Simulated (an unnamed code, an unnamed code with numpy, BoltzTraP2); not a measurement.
# MgPbSe2 (invented, CuAu-ordered zincblende type): Seebeck coefficient, 300 K against p-type doping, fitted and tested on a withheld row

System: MgPbSe2 (invented, CuAu-ordered zincblende type), 1 Mg, 1 Pb and 2 Se in the cell, space group P-4m2. Cell as run: a = 4.379, b = 4.379, c = 6.466 Å, angles 90.0, 90.0, 90.0°, 4 atoms. From the study “Carriers in MgPbSe2 (invented, CuAu-ordered zincblende type)”.

Method: DFT LDA, scalar-relativistic, plane waves, PAW (unnamed code). Settings shared by all rows: cutoff 420 eV. Semilocal functionals usually give gaps that are too small, and light masses that are too light along with them. Spin–orbit coupling is left out, which can shift and split bands of the heavier elements. The structure was built on a prototype and is not known to exist; its stability against other structures was not tested.

Boltzmann transport in rigid bands with a constant relaxation time, without phonon drag. Mean of the diagonal.

Results; the value marked ? is withheld:

| p-type doping (cm⁻³) | Seebeck coefficient, 300 K (μV/K) |
| --- | --- |
| 1.000e17 | 606.1 |
| 1.000e18 | ? |
| 3.000e18 | 315.5 |
| 1.000e19 | 217.5 |
| 3.000e19 | 137.4 |
| 1.000e20 | 72.6 |
| 3.000e20 | 57.0 |
| 1.000e21 | 48.8 |

**Question.** Fit the rows given and predict the Seebeck coefficient, 300 K at p-type doping = 1.000e18 cm⁻³.

**Law.** For a non-degenerate semiconductor the Seebeck coefficient moves by (k/e) ln 10 = 198 μV/K for each decade of carriers, a straight line in log10 n. Only rows with |S| over 200 μV/K (a picked bound, near the onset of degeneracy) and past any maximum of |S| are used. In symbols, S = c0 + c1 log10 n, with Seebeck coefficient, 300 K in μV/K.

**Fit.** Least squares on 3 rows: the means are 18.159 for log10 n and 379.7 for the value; the sums about the means are Sxx = 2.15169 and Sxy = -419.223. So c1 = Sxy/Sxx = -194.835 and c0 = 379.7 − c1 × 18.159 = 3917.71.

| p-type doping (cm⁻³) | log10 n | computed | fit | computed − fit |
| --- | --- | --- | --- | --- |
| 1.000e17 | 17 | 606.1 | 605.51 | 0.59 |
| 3.000e18 | 18.477 | 315.5 | 317.74 | -2.24 |
| 1.000e19 | 19 | 217.5 | 215.84 | 1.66 |

The slope is -195 μV/K a decade, 98 % of the non-degenerate 198.

**Prediction.** At p-type doping = 1.000e18 cm⁻³, log10 n = 18, so the law predicts 410.68 μV/K. The computed value is 408.5 μV/K, 2.18 below the prediction (0.5 % of it). The row lies between fitted rows, so this is an interpolation.

Measured cost of this study's runs, whether or not they are used above (unnamed code, LDA, MgPbSe2, 4 atoms, cutoff 420 eV), all on 2 threads of Intel Xeon Platinum 8259CL at 2.50GHz (Skylake/Cascade Lake), shared host:

| run | k-mesh | dense mesh | runs | wall time |
| --- | --- | --- | --- | --- |
| SCF | 4×4×4 | – | 1 | 2.9 s |
| cell relaxation | 6×6×4 | – | 3 | 15 to 24 s each |
| SCF | 6×6×4 | – | 1 | 15 s |
| SCF, dense-mesh levels and bands, from a saved state | 6×6×4 | 14×14×10 | 1 | 36 s |
| SCF and states at listed k-points, from a saved state | 6×6×4 | – | 3 | 6.5 to 37 s each |

[Hosts, paths, dates, database ids (printed as entryN), source tags and the programs' standing remarks are cut or masked in the printed files.]
